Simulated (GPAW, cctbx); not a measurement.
## Reading charge transfer from structure factors

LiGaSiSe4, I-4 (no. 82), a = 5.8016 Å, b = 5.8016 Å, c = 10.3504 Å, α = 90.00°, β = 90.00°, γ = 90.00°.

```
atom  mult.       x       y       z
 Se1      8  0.7369  0.7803  0.1197
 Ga1      2     1/2     1/2       0
 Si1      2     1/2       0     1/4
 Li1      2       0     1/2     1/4
```

The cell comes from substitution in a known structure type and wasn't matched to any measured phase.

Absolute values of the static structure factors of the conventional cell from DFT (PBE, GPAW) against free spherical atoms, in electrons:

| hkl | d (Å) | free atoms | crystal |
| --- | --- | --- | --- |
| 002 | 5.175 | 45.47 | 45.20 |
| 011 | 5.061 | 64.40 | 64.22 |
| 110 | 4.102 | 24.75 | 24.58 |
| 112 | 3.215 | 239.08 | 240.21 |
| 013 | 2.965 | 60.21 | 59.99 |
| 020 | 2.901 | 139.73 | 140.42 |
| 004 | 2.588 | 142.68 | 142.85 |
| 022 | 2.530 | 14.63 | 14.68 |
| 121 | 2.517 | 101.29 | 101.53 |
| 211 | 2.517 | 25.18 | 24.75 |

**Question.** Which way does charge move, and which reflections show it best?

Project each element's phase sum on the total phase. At low angle |F| should rise if density moves to atoms that scatter in phase and fall if it moves to atoms that scatter against it.

| hkl | Se in phase | Ga in phase | Si in phase | Li in phase | change (e) | (%) |
| --- | --- | --- | --- | --- | --- | --- |
| 002 | +0.5 | +2.0 | -2.0 | -2.0 | -0.27 | -0.6 |
| 011 | +0.3 | +1.5 | +1.3 | -1.3 | -0.18 | -0.3 |
| 110 | -0.1 | +2.0 | -2.0 | -2.0 | -0.18 | -0.7 |
| 112 | +7.4 | +0.7 | +0.7 | +0.7 | +1.12 | +0.5 |
| 013 | +0.4 | +2.0 | -0.2 | +0.2 | -0.21 | -0.4 |
| 020 | +7.7 | -2.0 | -2.0 | -2.0 | +0.69 | +0.5 |
| 004 | +7.9 | -2.0 | -2.0 | -2.0 | +0.17 | +0.1 |
| 022 | -0.4 | +1.8 | -1.8 | -1.8 | +0.04 | +0.3 |

Low-angle reflections that set elements apart and change by more than 0.05 e: 002, 011, 110, 013, 020 and 004. The real-space density gives Voronoi charges Se -0.12, Ga +0.23, Si +0.19, Li +0.05 e. The signs that these charges predict hold for 011, 013, 020 and 004 and fail for 002 and 110, so the simple rule can't give the direction here. The reflections see the density near the nuclei and the atoms' change of size and shape; Voronoi cells count what crosses the midplanes.

Wall times of the underlying runs (LiGaSiSe4), on shared hosts:

| program | run | level | atoms | k-mesh | cutoff | hardware | wall time |
| --- | --- | --- | --- | --- | --- | --- | --- |
| GPAW | relaxation | PBE | 7 | 3×3×3 | 670 eV | 4 MPI ranks of Arm Neoverse V1 | 2.1 min |
| GPAW | SCF and density | PBE | 7 | 4×4×4 | 550 eV | 4 MPI ranks of Arm Neoverse V1 | 18 s |
| cctbx | structure factors | – | – | – | – | 1 thread of Arm Neoverse V1 | 0.36 s |

Each time is that of one step. Some steps read the files of earlier runs, which need not all be listed here.

[Outputs are excerpts: Python notices, other lines and further rows are left out; steps that failed or that the build refused (PBEsol, TPSS) are not shown.]

[Logs are printed without paths, hosts, clocks, repeated set-up lines and the standing remarks that a program may print on its own settings, such as how far it seeks lower states.]
